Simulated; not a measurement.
**The false plateau in GW convergence: Si3N4 (Fd-3m)**

Can the band sum of G0W0 be converged at a fixed screening cutoff? A test on Si3N4 (Fd-3m).

Calculated with an electronic-structure code; G0W0 on PBE, plane waves, PAW; PAW set soft_1.

### 1. The structure

It takes space group Fd-3m (No. 227, cubic). The conventional cell has a = 7.787 Å, b = 7.787 Å, c = 7.787 Å, α = 90.00°, β = 90.00°, γ = 90.00°. Nearest to Si lie 6 N at 1.89 Å. Si has 4 N at 1.79 Å nearest. N has 4 Si at 1.79 to 1.89 Å nearest. Farther neighbours and most contacts between anions are not listed.

As a file:

```cif
data_structure
_symmetry_space_group_name_H-M 'P 1'
_symmetry_Int_Tables_number 1
_cell_length_a 5.5065
_cell_length_b 5.5065
_cell_length_c 5.5065
_cell_angle_alpha 60.000
_cell_angle_beta 60.000
_cell_angle_gamma 60.000
_cell_volume 118.07
loop_
_atom_site_label
_atom_site_type_symbol
_atom_site_fract_x
_atom_site_fract_y
_atom_site_fract_z
_atom_site_occupancy
Si1 Si 0.12500 0.12500 0.62500 1
Si2 Si 0.12500 0.62500 0.12500 1
Si3 Si 0.62500 0.12500 0.12500 1
Si4 Si 0.12500 0.12500 0.12500 1
Si5 Si 0.75000 0.75000 0.75000 1
Si6 Si 0.50000 0.50000 0.50000 1
N7 N 0.36756 0.36756 0.36756 1
N8 N 0.35269 0.88244 0.88244 1
N9 N 0.88244 0.88244 0.35269 1
N10 N 0.88244 0.35269 0.88244 1
N11 N 0.36756 0.36756 0.89731 1
N12 N 0.36756 0.89731 0.36756 1
N13 N 0.88244 0.88244 0.88244 1
N14 N 0.89731 0.36756 0.36756 1
```

The cell and positions are those that the Materials Project relaxed with its own functionals (PBE, PBE+U or r2SCAN), kept fixed. This is not the form that Si3N4 usually takes at ambient conditions.

### 2. 94 empty bands, screening to 50 eV

G0W0 replaces the xc potential by the self-energy, built once from these orbitals. Only a window of levels is corrected, while the sums run over the empty bands that the input names. This step takes PAW set soft_1 files.

Contents of input.yaml:

```yaml
crystal:
  lattice:
    - [0.0, 3.893718, 3.893718]
    - [3.893718, 0.0, 3.893718]
    - [3.893718, 3.893718, 0.0]
  atoms:
    - { symbol: Si, position: [0.125, 0.125, 0.625] }
    - { symbol: Si, position: [0.125, 0.625, 0.125] }
    - { symbol: Si, position: [0.625, 0.125, 0.125] }
    - { symbol: Si, position: [0.125, 0.125, 0.125] }
    - { symbol: Si, position: [0.75, 0.75, 0.75] }
    - { symbol: Si, position: [0.5, 0.5, 0.5] }
    - { symbol: "N", position: [0.367563, 0.367563, 0.367563] }
    - { symbol: "N", position: [0.352689, 0.882437, 0.882437] }
    - { symbol: "N", position: [0.882437, 0.882437, 0.352689] }
    - { symbol: "N", position: [0.882437, 0.352689, 0.882437] }
    - { symbol: "N", position: [0.367563, 0.367563, 0.897311] }
    - { symbol: "N", position: [0.367563, 0.897311, 0.367563] }
    - { symbol: "N", position: [0.882437, 0.882437, 0.882437] }
    - { symbol: "N", position: [0.897311, 0.367563, 0.367563] }
kpoints:
  mp_grid: { grid: [4, 4, 4] }
hamiltonian:
  xc: pbe
  pseudopotentials: { kind: paw, paw: { folder: soft_1 } }
scf:
  occupations: { method: fixed }
gw:
  n_empty_bands: 94
  ecut_chi: 50
  qp_bands: [v4, c4]
  qp_kpoints: band_edges
  screening: { model: contour_deformation }
```

Run with:

```sh
dft run input.yaml --threads 2 --pin off --max-ram 92160MiB --backend cuda --events-out ev --progress --plain --runs-dir out --devices 1 --max-vram 13GiB
```

Numbers of over 12 decimals in the logs are rounded to 6 here.

Log:

```text
GPUs: using 1 of 1 available (devices: 1).
Engine: dft, x86_64-unknown-linux-gnu
Pseudopotentials: kind: paw
Pseudopotential: Si, paw, valence charge 4, recommended cutoff 420 eV (normal), soft_1/Si.paw
Pseudopotential: N, paw, valence charge 5, recommended cutoff 420 eV (normal), soft_1/N.paw
Functional definition: PBE
  parameter kappa = 0.804
  parameter beta = 0.066725
  exchange = pbe_x(kappa = kappa, mu = beta*pi^2/3)
  correlation = pbe_c(beta = beta)
device memory: the entry about to start is reckoned to put 1.8 GiB on a device that reports 54.2 GiB free (of which the cap on the GPU budget leaves the run 13.0 GiB)
GPU FFT provider: cuFFT
GPU libraries: cuBLAS 13.8.2, cuFFT 12.4.0, cuSOLVER 12.3.4
Crystal: 14 atoms, lattice volume = 118.066 Å³
Basis set: ecut = 420 eV, 2277 PW (Γ)
Bands: 46, of which v1, the nominal top of the filled ones, is band 32 counted from 1 (31 counted from 0)
Symmetry: 48 space group operations
Space group: Fd-3m (ITA 227), of the structure as read, at distance tolerance 4.9e-5 Å
k-points: 8 of 64
Non-local potential: Si, projectors of the file, l = 0: 2, l = 1: 2, l = 2: 1
Non-local potential: N, projectors of the file, l = 0: 2, l = 1: 2, l = 2: 1
PAW form: soft (Blöchl's): semilocal exchange-correlation on the pseudo side does not see the compensation charge
PAW one-centre angular grid: Si, 110 points (default); XC on 64 Gauss nodes
PAW one-centre angular grid: N, 110 points (default); XC on 64 Gauss nodes
Initial density: superposition of atomic densities (chi_scale 0.1, normalization cell, long waves kept (reshape's long-wave potential 0.00 eV rms))
Initial wavefunctions: pseudopotential atomic-orbital guess
GPU buffer pool allocated for 64000 grid points (all kernels)
GPU transforms: local potential and band sums: pruned to the plane-wave sphere, on 40×40×40
Functional: x = pbe(κ = 0.804, μ = 0.219515), c = pbe(β = 0.066725)
SCF iter   1: F=—  HF=-6908.274158 eV  |F-HF|=—  |Δ(HF+E_count)|=         —  Δρ=1.51e-1  dr2=2.78e1  ethr=3.10e-3  ⟨swp⟩=4.9  Hψ=1485  notcnv=0  defer=80
preconditioner: auto → Resta (q_TF=auto, 2.464 Å⁻¹)  ε∞=3.9  [insulator: Δε(μ)=5.373 eV  Ē_g=15.924 eV  n_scr=26 (ndim 8)  ℏωp=27.3 eV  f_vac=0.000  ε∞_Penn≈3.9]
SCF iter   2: F=—  HF=-6900.060829 eV  |F-HF|=—  |Δ(HF+E_count)|=    8.21e0  Δρ=5.02e-2  dr2=1.91e0  ethr=3.10e-3  ⟨swp⟩=4.1  Hψ=973  notcnv=0  defer=81
SCF iter   3: F=—  HF=-6899.807121 eV  |F-HF|=—  |Δ(HF+E_count)|=   2.54e-1  Δρ=2.43e-2  dr2=3.61e-1  ethr=2.98e-3  ⟨swp⟩=1.9  Hψ=390  notcnv=0  defer=91
SCF iter   4: F=—  HF=-6899.802320 eV  |F-HF|=—  |Δ(HF+E_count)|=   4.80e-3  Δρ=1.93e-3  dr2=4.49e-3  ethr=5.64e-4  ⟨swp⟩=2.1  Hψ=334  notcnv=0  defer=92
SCF iter   5: F=—  HF=-6899.805444 eV  |F-HF|=—  |Δ(HF+E_count)|=   3.12e-3  Δρ=6.46e-4  dr2=3.75e-4  ethr=7.01e-6  ⟨swp⟩=2.2  Hψ=525  notcnv=0  defer=92
SCF iter   6: F=—  HF=-6899.805711 eV  |F-HF|=—  |Δ(HF+E_count)|=   2.68e-4  Δρ=8.25e-5  dr2=8.94e-6  ethr=5.86e-7  ⟨swp⟩=2.0  Hψ=558  notcnv=0  defer=92
SCF iter   7: F=—  HF=-6899.805714 eV  |F-HF|=—  |Δ(HF+E_count)|=   2.16e-6  Δρ=1.46e-5  dr2=2.36e-7  ethr=1.40e-8  ⟨swp⟩=2.0  Hψ=566  notcnv=0  defer=85
SCF iter   8: F=-6899.805714 eV  HF=-6899.805714 eV  |F-HF|=4.77e-9  |Δ(HF+E_count)|=   1.06e-7  Δρ=2.44e-6  dr2=5.43e-9  ethr=1.56e-10  ⟨swp⟩=17.8  Hψ=2292  notcnv=0
SCF 1 converged in 8 iterations: F = -6899.805714 eV  dr2 = 5.43e-9
[...]
device memory: the entry about to start is reckoned to put 2.2 GiB on a device that reports 52.0 GiB free (of which the cap on the GPU budget leaves the run 13.0 GiB)
NSCF: frozen V_eff on 8 k-points
[...]
device memory: the entry about to start is reckoned to put 2.6 GiB on a device that reports 52.0 GiB free (of which the cap on the GPU budget leaves the run 13.0 GiB)
NSCF: frozen V_eff on 8 k-points
G₀W₀ screening: q 1/8
[... further progress lines ...]
device memory: the entry about to start is reckoned to put 0.7 GiB on a device that reports 44.2 GiB free (of which the cap on the GPU budget leaves the run 13.0 GiB)
NSCF: frozen V_eff on 1 k-points
SCF converged after 8 iterations
Free energy (F): -6899.805714 eV
Harris-Foulkes:  -6899.805714 eV  (|F-HF|=4.77e-9)
Internal energy: -6899.805714 eV  (E = F + TS)
E sigma→0 (E₀):  -6899.805714 eV
Fermi energy:    10.947073 eV
--- Per-component energies (eV) ---
  E_band       = 270.911630
  E_kinetic    = 1341.760667
  E_local      = -1361.524049  (includes V_loc(G=0)·N_el)
  E_nonlocal   = 398.482525
  E_hartree    = 490.839969
  E_xc         = -831.964179
  E_vxc        = -914.288293  (∫ρ·V_xc dr)
  E_paw        = -4096.566903  (= ΣΔE_a)
  E_vpaw       = -175.206123  (= ΣTr[D̂ρ^β])
  E_aug_tail   = 0.007528  (compensation charges beyond the density's cutoff)
  E_ewald      = -2840.841273
  E_smearing   = -0.000000  (= −TS)
  E_closure    = 0.000000  (closes the sum)
  Σ components = -6899.805714   (vs F -6899.805714, Δ=0.00e0)
--- Band table (eV; the first three rows and the last of 8) ---
  k-point 0: bands = [... 28 lower, 10.8189, 10.9322, 10.9322, 10.9322, 14.3152, 14.3152, 14.3152, 15.8536, ... 10 higher]
  k-point 1: bands = [... 28 lower, 10.4851, 10.5319, 10.8349, 10.8349, 15.0582, 15.3144, 15.3144, 16.9390, ... 10 higher]
  k-point 2: bands = [... 28 lower, 10.4996, 10.4996, 10.6415, 10.6415, 15.8954, 16.7362, 16.7362, 17.2068, ... 10 higher]
  k-point 7: bands = [... 28 lower, 9.9265, 9.9265, 10.2449, 10.2449, 17.6152, 17.6152, 18.1258, 18.1258, ... 10 higher]
--- G₀W₀: contour deformation, 5 samples at zero and on the imaginary axis and 2 off it, 64 q-points, 94 empty bands' worth ---
  eigenvalues of the whole cell's RPA ε∞ on this k-mesh (on a slab, of 1 + 4πα/V) = 5.2053, 5.2053, 5.2053; static W/v taken at q = 0 is 0.192111
  bands read: the sum over 126 bands ends inside a degenerate multiplet in 1 slot, whose members it reads at an even weight; the widest, k=0: bands 125 to 127 (counted from 1) at 2/3 each
  gw.qp_kpoints: band_edges: 8 of 8 stored k-points solved, in 1 pass; an edge of the gap read off the rows below is read off those points alone
    ik  band        ε_KS         Σx   Σc(E_QP)       V_xc       Z   E_QP_lin       E_QP  E_QP is
     0    29     10.8189   -22.1159     3.9347   -18.2107  0.8096    10.8484    10.8484  root
     0    30     10.9322   -22.4872     3.8619   -18.6969  0.8119    11.0036    11.0037  root
     0    31     10.9322   -22.4872     3.8619   -18.6969  0.8119    11.0036    11.0037  root
     0    32     10.9322   -22.4872     3.8619   -18.6969  0.8119    11.0036    11.0037  root
     0    33     14.3152    -8.5822    -3.7651   -13.3914  0.8416    15.3649    15.3593  root
     0    34     14.3152    -8.5822    -3.7651   -13.3914  0.8416    15.3649    15.3593  root
     0    35     14.3152    -8.5822    -3.7651   -13.3914  0.8416    15.3649    15.3593  root
     0    36     15.8536    -9.3955    -4.0841   -14.8812  0.8381    17.2667    17.2552  root
     1    29     10.4851   -22.0754     3.9461   -18.1120  0.8090    10.4678    10.4678  root
     1    30     10.5319   -21.9588     3.9593   -17.9752  0.8085    10.5076    10.5076  root
     1    31     10.8349   -22.3317     3.8766   -18.5098  0.8112    10.8897    10.8897  root
     1    32     10.8349   -22.3317     3.8766   -18.5098  0.8112    10.8897    10.8897  root
     1    33     15.0582    -8.5747    -3.8928   -13.6029  0.8396    16.2006    16.1935  root
     1    34     15.3144    -8.5775    -3.8750   -13.5909  0.8383    16.4600    16.4528  root
[...]
7    32     10.2449   -21.7417     3.9251   -17.7602  0.8083    10.1885    10.1885  root
     7    33     17.6152    -8.1010    -4.2270   -13.6646  0.8261    18.9657    18.9517  root
     7    34     17.6152    -8.1010    -4.2270   -13.6646  0.8261    18.9657    18.9517  root
     7    35     18.1258    -8.3659    -4.4092   -14.2302  0.8233    19.5989    19.5808  root
     7    36     18.1258    -8.3659    -4.4092   -14.2302  0.8233    19.5989    19.5808  root
```

Elapsed: 13 s, on 1 × NVIDIA H100 80GB HBM3 (shared by 6 runs) with 2 threads of AMD EPYC 7R13 (Zen 3), shared host; peak memory 1.1 GiB.

The column dr2 measures how far the density is from self-consistency, as an energy; F and HF (Harris–Foulkes) agree once it is small.

Numbers from this step:

```
bands summed                                 : 126
RPA ε∞ on this mesh (eigenvalues)            : 5.205, 5.205, 5.205
plane waves in the screening matrix          : 113
q-points in the mesh                         : 64
G0W0 gap on the mesh                         : 4.332 eV
k of the valence top                         : 0, 0.25, -0.25
k of the conduction bottom                   : 0, 0, 0
starting gap on the mesh                     : 3.368 eV
Z at the valence top                         : 0.8114
Z at the conduction bottom                   : 0.8416
least direct G0W0 gap on the computed points : 4.356 eV
```

The gap on the mesh goes from 3.37 eV to 4.33 eV, a correction of +0.96 eV. Between the two edge states, bare exchange in place of the xc potential would open the gap by 8.60 eV, and correlation takes back 7.63 eV.

### 3. 492 empty bands, screening to 50 eV

Changes to input.yaml since step 2:

```diff
@@ -28,3 +28,3 @@
 gw:
-  n_empty_bands: 94
+  n_empty_bands: 492
   ecut_chi: 50
```

Log:

```text
GPUs: using 1 of 1 available (devices: 1).
[...]
GPU FFT provider: cuFFT
GPU libraries: cuBLAS 13.8.2, cuFFT 12.4.0, cuSOLVER 12.3.4
Crystal: 14 atoms, lattice volume = 118.066 Å³
Basis set: ecut = 420 eV, 2277 PW (Γ)
Bands: 46, of which v1, the nominal top of the filled ones, is band 32 counted from 1 (31 counted from 0)
Symmetry: 48 space group operations
[...]
k-points: 8 of 64
[...]
0    36     15.8536    -9.3955    -4.5140   -14.8812  0.8356    16.8306    16.8253  root
[...]
7    33     17.6152    -8.1010    -4.6729   -13.6646  0.8235    18.5119    18.5058  root
     7    34     17.6152    -8.1010    -4.6729   -13.6646  0.8235    18.5119    18.5058  root
     7    35     18.1258    -8.3659    -4.8593   -14.2302  0.8206    19.1387    19.1307  root
     7    36     18.1258    -8.3659    -4.8593   -14.2302  0.8206    19.1387    19.1307  root
[key lines of the parts left out:]
SCF converged after 8 iterations
Free energy (F): -6899.805714 eV
Fermi energy:    10.947073 eV
```

Elapsed: 16 s, on 1 × NVIDIA H100 80GB HBM3 (shared by 6 runs) with 2 threads; peak memory 1.4 GiB; 22 s of CPU time.

Numbers from this step:

```yaml
bands_summed: 524
rpa_eps_infinity_on_this_mesh_eigenvalues: 5.215, 5.215, 5.215
plane_waves_in_the_screening_matrix: 113
g0w0_gap_on_the_mesh: 4.279 eV
k_of_the_valence_top: 0, 0.25, -0.25
k_of_the_conduction_bottom: 0, 0, 0
starting_gap_on_the_mesh: 3.368 eV
least_direct_g0w0_gap_on_the_computed_points: 4.302 eV
```

Against the run with 4×4×4 mesh, 94 empty bands, screening to 50 eV, PAW set soft_1 files, the gap moves by −0.05 eV.

### 4. 268 empty bands, screening to 100 eV

Another rung: the empty bands reach about as high as the screening cutoff, so the two stay in balance.

Changes to input.yaml since step 3:

```diff
@@ -28,4 +28,4 @@
 gw:
-  n_empty_bands: 492
-  ecut_chi: 50
+  n_empty_bands: 268
+  ecut_chi: 100
   qp_bands: [v4, c4]
```

Log:

```text
GPUs: using 1 of 1 available (devices: 1).
[...]
GPU FFT provider: cuFFT
GPU libraries: cuBLAS 13.8.2, cuFFT 12.4.0, cuSOLVER 12.3.4
Crystal: 14 atoms, lattice volume = 118.066 Å³
Basis set: ecut = 420 eV, 2277 PW (Γ)
Bands: 46, of which v1, the nominal top of the filled ones, is band 32 counted from 1 (31 counted from 0)
Symmetry: 48 space group operations
[...]
k-points: 8 of 64
[...]
0    36     15.8536    -9.3955    -4.4982   -14.8812  0.8311    16.8465    16.8411  root
[...]
7    33     17.6152    -8.1010    -4.6867   -13.6646  0.8201    18.4978    18.4920  root
     7    34     17.6152    -8.1010    -4.6867   -13.6646  0.8201    18.4978    18.4920  root
     7    35     18.1258    -8.3659    -4.8768   -14.2302  0.8166    19.1210    19.1133  root
     7    36     18.1258    -8.3659    -4.8768   -14.2302  0.8166    19.1210    19.1133  root
[key lines of the parts left out:]
SCF converged after 8 iterations
Free energy (F): -6899.805714 eV
Fermi energy:    10.947073 eV
```

Run time: 14 s. Hardware: 1 × NVIDIA H100 80GB HBM3 (shared by 6 runs) with 2 threads; peak memory 1.3 GiB; 21 s of CPU time.

The G0W0 gap on the mesh is 4.529 eV.

### 5. 1393 empty bands, screening to 100 eV

Changes to input.yaml since step 4:

```diff
@@ -28,3 +28,3 @@
 gw:
-  n_empty_bands: 268
+  n_empty_bands: 1393
   ecut_chi: 100
```

Log:

```text
GPUs: using 1 of 1 available (devices: 1).
[...]
GPU FFT provider: cuFFT
GPU libraries: cuBLAS 13.8.2, cuFFT 12.4.0, cuSOLVER 12.3.4
Crystal: 14 atoms, lattice volume = 118.066 Å³
Basis set: ecut = 420 eV, 2277 PW (Γ)
Bands: 46, of which v1, the nominal top of the filled ones, is band 32 counted from 1 (31 counted from 0)
Symmetry: 48 space group operations
[...]
k-points: 8 of 64
[...]
0    36     15.8536    -9.3955    -4.6906   -14.8812  0.8304    16.6522    16.6487  root
[...]
7    33     17.6152    -8.1010    -4.8709   -13.6646  0.8195    18.3114    18.3078  root
     7    34     17.6152    -8.1010    -4.8709   -13.6646  0.8195    18.3114    18.3078  root
     7    35     18.1258    -8.3659    -5.0703   -14.2302  0.8160    18.9248    18.9198  root
     7    36     18.1258    -8.3659    -5.0703   -14.2302  0.8160    18.9248    18.9198  root
[key lines of the parts left out:]
SCF converged after 8 iterations
Free energy (F): -6899.805714 eV
Fermi energy:    10.947073 eV
```

Run time: 1.8 min. Hardware: 1 × NVIDIA H100 80GB HBM3 (shared by 6 runs) with 2 threads; peak memory 2.5 GiB.

The G0W0 gap on the mesh is 4.570 eV.

### 6. 94 empty bands, screening to 150 eV

Changes to input.yaml since step 5:

```diff
@@ -28,4 +28,4 @@
 gw:
-  n_empty_bands: 1393
-  ecut_chi: 100
+  n_empty_bands: 94
+  ecut_chi: 150
   qp_bands: [v4, c4]
```

Log:

```text
GPUs: using 1 of 1 available (devices: 1).
[...]
GPU FFT provider: cuFFT
GPU libraries: cuBLAS 13.8.2, cuFFT 12.4.0, cuSOLVER 12.3.4
Crystal: 14 atoms, lattice volume = 118.066 Å³
Basis set: ecut = 420 eV, 2277 PW (Γ)
Bands: 46, of which v1, the nominal top of the filled ones, is band 32 counted from 1 (31 counted from 0)
Symmetry: 48 space group operations
[...]
k-points: 8 of 64
[...]
0    36     15.8536    -9.3955    -4.0195   -14.8812  0.8335    17.3322    17.3198  root
[...]
7    33     17.6152    -8.1010    -4.2315   -13.6646  0.8228    18.9611    18.9473  root
     7    34     17.6152    -8.1010    -4.2315   -13.6646  0.8228    18.9611    18.9473  root
     7    35     18.1258    -8.3659    -4.4124   -14.2302  0.8192    19.5955    19.5776  root
     7    36     18.1258    -8.3659    -4.4124   -14.2302  0.8192    19.5955    19.5776  root
[key lines of the parts left out:]
SCF converged after 8 iterations
Free energy (F): -6899.805714 eV
Fermi energy:    10.947073 eV
```

Wall time 10 s (1 × NVIDIA H100 80GB HBM3 (shared by 6 runs) with 2 threads); peak memory 1.3 GiB.

The G0W0 gap on the mesh is 4.509 eV.

(Continued in part 2 of 2.)

[Paths, hosts, dates, memory and timing lines, banners, echoed tables and standing remarks are left out of the program output.]

[Logs are printed without paths, hosts, clocks, repeated set-up lines and the standing remarks that a program may print on its own settings, such as how far it seeks lower states.]

[Runs of the session that timed out or met a known fault of the program may be left out.]

[Cells called generated may have been cut or substituted from an entry of the Crystallography Open Database or the Materials Project.]

[Hosts, paths, dates, database ids (printed as entryN), source tags and the programs' standing remarks are cut or masked in the printed files.]
